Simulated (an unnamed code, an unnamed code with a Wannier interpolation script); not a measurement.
# From a coarse GW mesh to bands everywhere: Te2Pt (1T monolayer)

Wanted: quasiparticle gap and band widths of Te2Pt (1T monolayer) over the whole zone.

Method: PBE, Wannier functions and G0W0, plane waves, PAW, in the unnamed code.

## Step 1: Starting point

The cell holds 3 atoms: 1 Pt and 2 Te. Cell: a = 4.027 Å, b = 4.027 Å, c = 28.700 Å, α = 90.0°, β = 90.0°, γ = 120.0°. Vacuum lies along c.

The structure was relaxed with PBE. The structure was generated from a model, not taken from a measurement. The runs that relaxed it are not among those shown. Spin-orbit coupling is left out unless a step names it. The default PAW set here is soft_2. Its files were made with PBE. The Coulomb interaction is cut off across the vacuum.

## Step 2: PBE bands

Levels along a band path, at the cheap level, show where the edges lie and whether the meshes to come will hold them.

This step: DFT, PBE, plane waves, PAW.

Input file input.yaml:

```yaml
crystal:
  lattice:
    - [4.0267572105, 0.0, 0.0]
    - [-2.0133786052, 3.4872740392, 0.0]
    - [0.0, 0.0, 28.7]
  atoms:
    - { symbol: Pt, position: [0.0, 0.0, 0.5] }
    - { symbol: Te, position: [0.3333333333, 0.6666666667, 0.5483293214] }
    - { symbol: Te, position: [0.6666666667, 0.3333333333, 0.4516706786] }
  periodic: [true, true, false]
kpoints:
  mp_grid: { grid: [6, 6, 1] }
  band_path:
    path:
      - [0, 0, 0]
      - [0.5, 0, 0]
      - [0.3333333333333, 0.3333333333333, 0]
      - [0, 0, 0]
    npoints: 10
hamiltonian:
  xc: pbe
scf:
  occupations: { method: fermi_dirac, width: 0.02 }
  n_extra_bands: 197
output:
  eigenvalues: true
  forces: true
  stress: true
  fatbands: true
  write_density: true
  write_potential: true
  elf: true
  volumetric_format: npy
```

On the command line:

```console
$ dft run input.yaml --threads 8 --pin off --max-ram 18432MiB --backend cpu --events-out ev --progress --plain --runs-dir out
```

Numbers of over 12 decimals in the logs are rounded to 6 here.

The program printed:

```text
scf.n_extra_bands = 197 over 25 filled bands (N_el = 50.0): the run solves 222 bands
Engine: dft, x86_64-unknown-linux-gnu
Pseudopotentials: kind: paw
Pseudopotential: Pt, paw, valence charge 18, recommended cutoff 420 eV (normal), Pt.paw
Pseudopotential: Te, paw, valence charge 16, recommended cutoff 420 eV (normal), Te.paw
Functional definition: PBE
  parameter kappa = 0.804
  parameter beta = 0.066725
  exchange = pbe_x(kappa = kappa, mu = beta*pi^2/3)
  correlation = pbe_c(beta = beta)
Crystal: 3 atoms, lattice volume = 403.017 Å³
Basis set: ecut = 420 eV, 7907 PW (Γ), exchange–correlation on 54×54×384 points (8 copies of the dense FFT grid, shifted against one another)
Bands: 222, of which v1, the nominal top of the filled ones, is band 25 counted from 1 (24 counted from 0)
Symmetry: 12 space group operations
Space group: P-3m1 (ITA 164), of the structure as read, at distance tolerance 7.4e-5 Å
k-points: 7 of 36
Non-local potential: Pt, projectors of the file, l = 0: 3, l = 1: 2, l = 2: 2, l = 3: 1
Non-local potential: Te, projectors of the file, l = 0: 2, l = 1: 2, l = 2: 2, l = 3: 2
PAW form: soft (Blöchl's): semilocal exchange-correlation on the pseudo side does not see the compensation charge
PAW one-centre angular grid: Pt, 590 points (default); XC on 64 Gauss nodes
PAW one-centre angular grid: Te, 590 points (default); XC on 64 Gauss nodes
Initial density: superposition of atomic densities (neutral atoms: chi_scale 0, normalization atom), corrected by the library's trained network
Initial wavefunctions: pseudopotential atomic-orbital guess
Functional: x = pbe(κ = 0.804, μ = 0.219515), c = pbe(β = 0.066725)
SCF iter   1: F=—  HF=-26484.011607 eV  |F-HF|=—  |Δ(HF+E_count)|=         —  Δρ=1.63e-3  dr2=1.17e-2  ethr=1.77e-3  ⟨swp⟩=5.9  Hψ=8363  notcnv=0  defer=1100
preconditioner: auto → Resta (q_TF=auto, 1.927 Å⁻¹)  ε∞=1.1  [insulator: Δε(μ)=1.019 eV  Ē_g=29.844 eV  σ=0.020 eV  W_gap=1.00  n_scr=58 (ndim 8)  ℏωp=8.7 eV  f_vac=0.764  D(μ)=0.00/eV (n_scr^D=0)  ε∞_Penn≈1.1  vacuum switching on, ρ_ref=6.5e-2 e/Å³]
SCF iter   2: F=—  HF=-26484.011453 eV  |F-HF|=—  |Δ(HF+E_count)|=   1.54e-4  Δρ=1.43e-3  dr2=1.77e-2  ethr=2.33e-5  ⟨swp⟩=3.0  Hψ=2034  notcnv=0  defer=1338
SCF iter   3: F=—  HF=-26484.008954 eV  |F-HF|=—  |Δ(HF+E_count)|=   2.50e-3  Δρ=5.40e-4  dr2=1.74e-3  ethr=2.33e-5  ⟨swp⟩=2.7  Hψ=341  notcnv=0  defer=1338
SCF iter   4: F=—  HF=-26484.008956 eV  |F-HF|=—  |Δ(HF+E_count)|=   2.19e-6  Δρ=1.79e-4  dr2=5.91e-5  ethr=3.47e-6  ⟨swp⟩=2.7  Hψ=333  notcnv=0  defer=1338
SCF iter   5: F=—  HF=-26484.009166 eV  |F-HF|=—  |Δ(HF+E_count)|=   2.10e-4  Δρ=4.35e-5  dr2=3.95e-6  ethr=1.18e-7  ⟨swp⟩=2.3  Hψ=1293  notcnv=0  defer=1338
SCF iter   6: F=—  HF=-26484.009176 eV  |F-HF|=—  |Δ(HF+E_count)|=   1.02e-5  Δρ=8.31e-6  dr2=1.66e-7  ethr=7.90e-9  ⟨swp⟩=3.1  Hψ=470  notcnv=0  defer=1338
SCF iter   7: F=-26484.009177 eV  HF=-26484.009177 eV  |F-HF|=1.60e-8  |Δ(HF+E_count)|=   4.84e-7  Δρ=1.67e-6  dr2=5.44e-9  ethr=2.00e-10  ⟨swp⟩=35.9  Hψ=24113  notcnv=0
SCF 1 converged in 7 iterations: F = -26484.009177 eV  dr2 = 5.44e-9
[...]
NSCF: frozen V_eff on 31 k-points
SCF converged after 7 iterations
Free energy (F): -26484.009177 eV
Harris-Foulkes:  -26484.009177 eV  (|F-HF|=1.60e-8)
Internal energy: -26484.009177 eV  (E = F + TS)
E sigma→0 (E₀):  -26484.009177 eV
Fermi energy:    -4.310050 eV
--- Per-component energies (eV) ---
  E_band       = -1594.183673
  E_kinetic    = 998.423538
  E_local      = -97548.569717  (includes V_loc(G=0)·N_el)
  E_nonlocal   = -421.773646
  E_hartree    = 48468.988400
  E_xc         = -510.147351
  E_vxc        = -510.761798  (∫ρ·V_xc dr)
  E_paw        = -18779.167008  (= ΣΔE_a)
  E_vpaw       = -1049.475774  (= ΣTr[D̂ρ^β])
  E_aug_tail   = -0.000130  (compensation charges beyond the density's cutoff)
  E_ewald      = 41308.236736
  E_smearing   = -0.000000  (= −TS)
  E_closure    = -0.000000  (closes the sum)
  Σ components = -26484.009177   (vs F -26484.009177, Δ=0.00e0)
--- Forces (eV/Å), atoms counted from 1 ---
  atom   1  Pt     0.00000000    -0.00000000     0.00000000
  atom   2  Te     0.00000000    -0.00000000     0.00327755
  atom   3  Te     0.00000000     0.00000000    -0.00327755
  max |Σ_I F_I| component: 1.08e-19 eV/Å
--- 2D stress c σ (N/m, compression-positive) ---
        0.000005       0.000000       0.000000
       -0.000000       0.000005       0.000000
        0.000000       0.000000       0.000000
  P = ½ c Tr σ = 0.0000 N/m
--- Band table (eV; the first three rows and the last of 7) ---
  k-point 0: bands = [... 21 lower, -6.6658, -5.4093, -4.7973, -4.7973, -2.4654, -2.4654, -0.9809, -0.7034, ... 193 higher]
  k-point 1: bands = [... 21 lower, -7.1721, -5.5232, -5.0937, -5.0358, -3.7994, -2.7484, -0.3420, -0.1989, ... 193 higher]
  k-point 2: bands = [... 21 lower, -7.5765, -6.7061, -6.0556, -5.7020, -3.5852, -2.7870, -1.3630, 0.4387 (0.4381°), ... 193 higher]
  k-point 6: bands = [... 21 lower, -7.8359, -7.2208, -6.4312, -6.4312, -3.6990, -3.6990, -0.3645, 1.8022, ... 193 higher]
  ° read free of the cell's end (the report's vacuum.weakly_bound_levels)
```

Wall time 41 s (8 threads of Intel Xeon at 2.70GHz, shared host); peak memory 3.3 GiB; 5.1 min of CPU time.

Numbers from this step:

* filled bands: 25
* gap: 0.8009 eV
* valence top at: Γ
* conduction bottom at: k = (0.200, 0.000, 0.000)
* least direct gap: 1.022 eV

The gap is indirect, with the least direct gap 0.22 eV higher.

Valence density in the ca plane at fractional y = 0.000, with atoms of Pt within 0.2 Å of it. It is the smooth field of the valence electrons, not physical close to the nuclei.

Ten steps, logarithmic in the rise over the least value, from '0' (0 e/Å³) to '9' (11 e/Å³), each cell a mean:
```
00000000000000000001237999631100000000000000
00000000000000000001135777531100000000000000
00000000000000000011223444322110000000000000
00000000000000000012222222222210000000000000
00000000000000000112222212222211000000000000
00000000000000000112222212222211000000000000
00000000000000000112222222222211000000000000
00000000000000000011222333222110000000000000
00000000000000000001124565421100000000000000
00000000000000000001136898631100000000000000
00000000000000000001247999731000000000000000
```
Columns run along c (16.0 Å, from fractional 0.20 to 0.75 of the cell), rows up along a (4.0 Å). Atoms in or near the plane, at fractional coordinates: Pt at (0.50, 0.00).

Electrostatic potential energy in the ca plane at fractional y = 0.000, with atoms of Pt within 0.2 Å of it. With pseudopotentials it is smooth inside the atoms' cores, unlike the true potential.

Ten even steps from '0' (-40 eV) to '9' (0 eV), each cell a mean:
```
99999999999999999999971000179999999999999999
99999999999999999999984000489999999999999999
99999999999999999999988656889999999999999999
99999999999999999998888888888899999999999999
99999999999999999988778999877889999999999999
99999999999999999987778999877789999999999999
99999999999999999998788999888899999999999999
99999999999999999999888878888999999999999999
99999999999999999999986313689999999999999999
99999999999999999999972000289999999999999999
99999999999999999999970000079999999999999999
```
Columns run along c (16.0 Å, from fractional 0.20 to 0.75 of the cell; values clipped at the 3rd and 97th percentile), rows up along a (4.0 Å). Atoms in or near the plane, at fractional coordinates: Pt at (0.50, 0.00).

## Step 3: Wannier functions (Pt:5d Te:5p) on 12×12×1

Localised functions give a small Hamiltonian that interpolates between mesh points at no cost.

This step: maximally localised Wannier functions, PBE, plane waves, PAW.

input.yaml, the sections that differ from step 2:

```yaml
kpoints:
  mp_grid: { grid: [6, 6, 1] }
scf:
  occupations: { method: fixed }
  n_extra_bands: 197
output:
  wannier:
    kmesh: [12, 12, 1]
    projections: [{ species: Pt, l: d, shell: 5 }, { species: Te, l: p, shell: 5 }]
    minimise: true
    write_hr: true
    seedname: w
    conv_tol: 1.0e-07
    max_iter: 4000
    disentanglement:
      window: [-11.03, -0.5]
      frozen_window: [-11.03, -3.5]
      conv_tol: 1.0e-08
# crystal, hamiltonian: as in step 2
```

The program printed:

```text
[...]
Crystal: 3 atoms, lattice volume = 403.017 Å³
Basis set: ecut = 420 eV, 7907 PW (Γ)
Bands: 222, of which v1, the nominal top of the filled ones, is band 25 counted from 1 (24 counted from 0)
Symmetry: 12 space group operations
[...]
k-points: 7 of 36
[...]
SCF iter   1: F=—  HF=-26484.011531 eV  |F-HF|=—  |Δ(HF+E_count)|=         —  Δρ=1.63e-3  dr2=1.17e-2  ethr=1.77e-3  ⟨swp⟩=4.1  Hψ=5512  notcnv=0  defer=1357
[...]
SCF iter   7: F=-26484.009208 eV  HF=-26484.009208 eV  |F-HF|=8.65e-9  |Δ(HF+E_count)|=   4.83e-7  Δρ=1.50e-6  dr2=4.21e-9  ethr=2.00e-10  ⟨swp⟩=25.9  Hψ=24262  notcnv=0
SCF 1 converged in 7 iterations: F = -26484.009208 eV  dr2 = 4.21e-9
[...]
NSCF: frozen V_eff on 22 k-points
the Wannier pass solved 22 of the 144 points of its mesh, and has the states at the others by symmetry: states obtained by the crystal's operations at points that were solved too leave a residual of 2.87e-12 eV (read by the count's bands and the next), within 1.11e-5 eV
SCF converged after 7 iterations
Free energy (F): -26484.009208 eV
[...]
Internal energy: -26484.009208 eV  (E = F + TS)
E sigma→0 (E₀):  -26484.009208 eV
Fermi energy:    -4.797298 eV
[...]
--- Band table (eV; the first three rows and the last of 7) ---
  k-point 0: bands = [... 21 lower, -6.6658, -5.4093, -4.7973, -4.7973, -2.4654, -2.4654, -0.9799, -0.7028, ... 193 higher]
  k-point 1: bands = [... 21 lower, -7.1721, -5.5232, -5.0937, -5.0358, -3.7994, -2.7484, -0.3405, -0.1986, ... 193 higher]
  k-point 2: bands = [... 21 lower, -7.5765, -6.7061, -6.0555, -5.7019, -3.5852, -2.7870, -1.3629, 0.4395 (0.4389°), ... 193 higher]
  k-point 6: bands = [... 21 lower, -7.8359, -7.2208, -6.4312, -6.4312, -3.6990, -3.6990, -0.3645, 1.8023, ... 193 higher]
  ° read free of the cell's end (the report's vacuum.weakly_bound_levels)
  °? not known for the slab's own: over its row's bound_up_to_ev there, or no deeper under its free states than its continued_xc_part_ev in size
Wannier search: line search 1 of at most 4000: gauge-dependent spread (as the search counts it) 1.2731756 Å², largest recent change 3.4e-1 Å² and fall left 9.0e-5 Å² against conv_tol 1.0e-7 Å², 0 stops escaped
```

Elapsed: 71 s, on 8 threads; peak memory 4.9 GiB; 8.6 min of CPU time.

Numbers from this step:

| Quantity | Value |
| --- | --- |
| gauge-invariant spread | 23.67 Å² |
| diagonal spread | 0.01639 Å² |
| off-diagonal spread | 1.255 Å² |
| total spread | 24.94 Å² |
| least projectability | 0.6517 |
| localisation steps | 73 |
| disentanglement steps | 58 |
| r.m.s. interpolation error | 4.29e-4 eV |
| r.m.s. error near the gap | 6.96e-4 eV |

Near the gap the model misses directly solved bands by 0.7 meV r.m.s. and by 4 meV at most in the window tested. This tests the starting bands, not the corrections carried with them.

Wannier functions, by row:

| function | x (Å) | y (Å) | z (Å) | spread (Å²) | nearest atom | distance (Å) |
| --- | --- | --- | --- | --- | --- | --- |
| 1 | 0 | 0 | 14.35 | 1.106 | Pt1 | 0 |
| 2 | 0 | 0 | 14.35 | 1.768 | Pt1 | 0 |
| 3 | 0 | 0 | 14.35 | 1.769 | Pt1 | 0 |
| 4 | 0 | 0 | 14.35 | 1.16 | Pt1 | 0 |
| 5 | -0.001 | 0 | 14.35 | 1.161 | Pt1 | 0.001 |
| 6 | 0 | 2.325 | 15.86 | 2.737 | Te2 | 0.126 |
| 7 | -0.071 | 2.399 | 15.6 | 3.125 | Te2 | 0.171 |
| 8 | 0.07 | 2.25 | 15.6 | 3.125 | Te2 | 0.17 |
| 9 | 2.014 | 1.162 | 12.84 | 2.737 | Te3 | 0.126 |
| 10 | 1.948 | 1.083 | 13.1 | 3.125 | Te3 | 0.171 |
| 11 | 2.078 | 1.242 | 13.1 | 3.125 | Te3 | 0.17 |

Frozen up to 1.30 eV; above it the model need not follow the bands. Electronic bands along the path, in eV, zero at the valence-band top:

| point | band 22 | band 23 | band 24 | band 25 | band 26 | band 27 |
| --- | --- | --- | --- | --- | --- | --- |
| Γ | -1.87 | -0.61 | 0.00 | 0.00 | 2.33 | 2.33 |
| halfway | -2.68 | -1.24 | -0.72 | -0.41 | 0.82 | 1.98 |
| M | -2.86 | -2.53 | -2.04 | -1.58 | 1.70 | 2.08 |
| halfway | -2.93 | -2.75 | -1.58 | -1.54 | 1.23 | 1.54 |
| K | -3.04 | -2.42 | -1.63 | -1.63 | 1.10 | 1.10 |
| halfway | -2.80 | -1.34 | -1.32 | -0.29 | 1.06 | 1.33 |
| Γ | -1.87 | -0.61 | 0.00 | 0.00 | 2.33 | 2.33 |

The same for Kohn-Sham, solved directly:

```csv
point,band 22,band 23,band 24,band 25,band 26,band 27
Γ,-1.87,-0.61,0.00,0.00,2.33,2.33
M,-2.86,-2.53,-2.04,-1.58,1.68,2.08
K,-3.04,-2.42,-1.63,-1.63,1.10,1.10
Γ,-1.87,-0.61,0.00,0.00,2.33,2.33
```

## Step 4: G0W0 at every point of the mesh: 6×6×1 mesh, 654 empty bands, screening to 80 eV

G0W0 replaces the xc potential by the self-energy, built once from these orbitals. Only a window of levels is corrected, while the sums run over the empty bands that the input names.

This step: G0W0 on PBE, plane waves, PAW.

input.yaml, the sections that differ from step 3:

```yaml
scf:
  occupations: { method: fixed }
gw:
  n_empty_bands: 654
  ecut_chi: 80.0
  qp_bands: [v9, c2]
  screening: { model: contour_deformation }
# crystal, kpoints, hamiltonian: as in step 3
# output: removed
```

The program printed:

```text
[...]
Crystal: 3 atoms, lattice volume = 403.017 Å³
Basis set: ecut = 420 eV, 7907 PW (Γ)
Bands: 30, of which v1, the nominal top of the filled ones, is band 25 counted from 1 (24 counted from 0)
Symmetry: 12 space group operations
[...]
k-points: 7 of 36
[...]
SCF iter   1: F=—  HF=-26484.014124 eV  |F-HF|=—  |Δ(HF+E_count)|=         —  Δρ=1.60e-3  dr2=1.10e-2  ethr=1.77e-3  ⟨swp⟩=7.7  Hψ=1021  notcnv=0  defer=20
[...]
SCF iter   7: F=-26484.009208 eV  HF=-26484.009208 eV  |F-HF|=8.14e-9  |Δ(HF+E_count)|=   8.01e-8  Δρ=1.01e-6  dr2=6.97e-9  ethr=2.00e-10  ⟨swp⟩=20.4  Hψ=1208  notcnv=0
SCF 1 converged in 7 iterations: F = -26484.009208 eV  dr2 = 6.97e-9
[...]
G₀W₀ screening: q 1/7
[... further progress lines ...]
SCF converged after 7 iterations
Free energy (F): -26484.009208 eV
[...]
Internal energy: -26484.009208 eV  (E = F + TS)
E sigma→0 (E₀):  -26484.009208 eV
Fermi energy:    -4.797262 eV
[...]
--- Band table (eV; the first three rows and the last of 7) ---
  k-point 0: bands = [... 21 lower, -6.6657, -5.4093, -4.7973, -4.7973, -2.4654, -2.4654, -0.9799 (-0.9805°), -0.7027, ... 1 higher]
  k-point 1: bands = [... 21 lower, -7.1721, -5.5232, -5.0937, -5.0358, -3.7994, -2.7484, -0.3403, -0.1986, ... 1 higher]
  k-point 2: bands = [... 21 lower, -7.5765, -6.7061, -6.0555, -5.7019, -3.5852, -2.7870, -1.3629, 0.4395, ... 1 higher]
  k-point 6: bands = [... 21 lower, -7.8358, -7.2208, -6.4311, -6.4311, -3.6990, -3.6990, -0.3644, 1.8023, ... 1 higher]
  ° read free of the cell's end (the report's vacuum.weakly_bound_levels)
--- G₀W₀: contour deformation, 7 samples at zero and on the imaginary axis and 3 off it, 36 q-points, 654 empty bands' worth ---
  eigenvalues of the whole cell's RPA ε∞ on this k-mesh (on a slab, of 1 + 4πα/V) = 1.1836, 6.4660, 6.4660; static W/v taken at q = 0 is 0.366928
  bands read: the sum over 679 bands ends inside a degenerate multiplet in 2 slots, whose members it reads at an even weight; the widest, k=0: bands 679 to 680 (counted from 1) at 1/2 each
    ik  band        ε_KS         Σx   Σc(E_QP)       V_xc       Z   E_QP_lin       E_QP  E_QP is
     0    17     -9.8028   -25.0099     4.1211   -20.6664  0.6331   -10.0281   -10.0251  root
     0    18     -9.8028   -25.0099     4.1211   -20.6664  0.6331   -10.0281   -10.0251  root
     0    19     -9.7959   -21.0719     4.3593   -16.3985  0.6303   -10.1217   -10.1101  root
     0    20     -8.0619   -28.8588     4.7823   -23.8703  0.6337    -8.2704    -8.2681  root
     0    21     -8.0619   -28.8588     4.7823   -23.8703  0.6337    -8.2704    -8.2681  root
     0    22     -6.6657   -24.1149     3.4256   -20.4610  0.6424    -6.8998    -6.8941  root
     0    23     -5.4093   -13.8731     1.0224   -12.4649  0.6700    -5.8089    -5.7951  root
     0    24     -4.7973   -16.0044     0.6567   -15.0317  0.6964    -5.1189    -5.1131  root
     0    25     -4.7973   -16.0044     0.6567   -15.0317  0.6964    -5.1189    -5.1131  root
     0    26     -2.4654   -15.9960    -2.9685   -19.2994  0.6514    -2.1224    -2.1305  root
     0    27     -2.4654   -15.9960    -2.9685   -19.2994  0.6514    -2.1224    -2.1305  root
     1    17     -9.8515   -23.5316     4.1222   -19.1435  0.6254   -10.1189   -10.1173  root
     1    18     -9.6670   -25.0555     4.0129   -20.8236  0.6329    -9.8896    -9.8860  root
     1    19     -9.5567   -21.2694     4.2126   -16.7371  0.6439    -9.8874    -9.8763  root
[...]
6    23     -7.2208   -15.2551     1.8203   -12.9963  0.6571    -7.6603    -7.6593  root
     6    24     -6.4311   -23.4847     3.1196   -20.0887  0.6498    -6.7120    -6.7076  root
     6    25     -6.4311   -23.4847     3.1196   -20.0887  0.6498    -6.7120    -6.7076  root
     6    26     -3.6990   -14.0412    -2.8170   -17.1470  0.6869    -3.4049    -3.4103  root
     6    27     -3.6990   -14.0412    -2.8170   -17.1470  0.6869    -3.4049    -3.4103  root
```

Wall time 7 min (8 threads); peak memory 8 GiB.

Numbers from this step:

* bands summed: 679
* plane waves in the screening matrix: 611
* q-points in the mesh: 36
* G0W0 gap on the mesh: 1.613 eV
* k of the valence top: 0, 0, 0
* k of the conduction bottom: 0, 0.1667, 0
* starting gap on the mesh: 0.9979 eV
* Z at the valence top: 0.6964
* Z at the conduction bottom: 0.6980
* least direct G0W0 gap on the computed points: 1.910 eV

The gap on the mesh goes from 1.00 eV to 1.61 eV, a correction of +0.61 eV. Between the two edge states, bare exchange in place of the xc potential would open the gap by 3.71 eV, and correlation takes back 3.10 eV. The start differs from the 0.80 eV found before because this mesh misses an edge.

## Step 5: Interpolating the corrections

A script adds the corrections, carried to the Wannier functions and back, to the PBE levels, along the path and on a 13×13×1 mesh.

| Item | Value |
| --- | --- |
| G0W0 gap over the zone | 1.311 eV |
| valence top at | Γ |
| starting gap over the zone | 0.7671 eV |
| least direct G0W0 gap | 1.609 eV |
| G0W0 gap on the mesh | 1.613 eV |
| valence width, start | 6.082 eV |
| valence width, G0W0 | 6.083 eV |
| gap by a rigid shift | 1.382 eV |

[end of part 1 of 2]

[Paths, hosts, dates, memory and timing lines, banners, echoed tables and standing remarks are left out of the program output.]

[Logs are printed without paths, hosts, clocks, repeated set-up lines and the standing remarks that a program may print on its own settings, such as how far it seeks lower states.]

[Runs of the session that timed out or met a known fault of the program may be left out.]

[Hosts, paths, dates, database ids (printed as entryN), source tags and the programs' standing remarks are cut or masked in the printed files.]
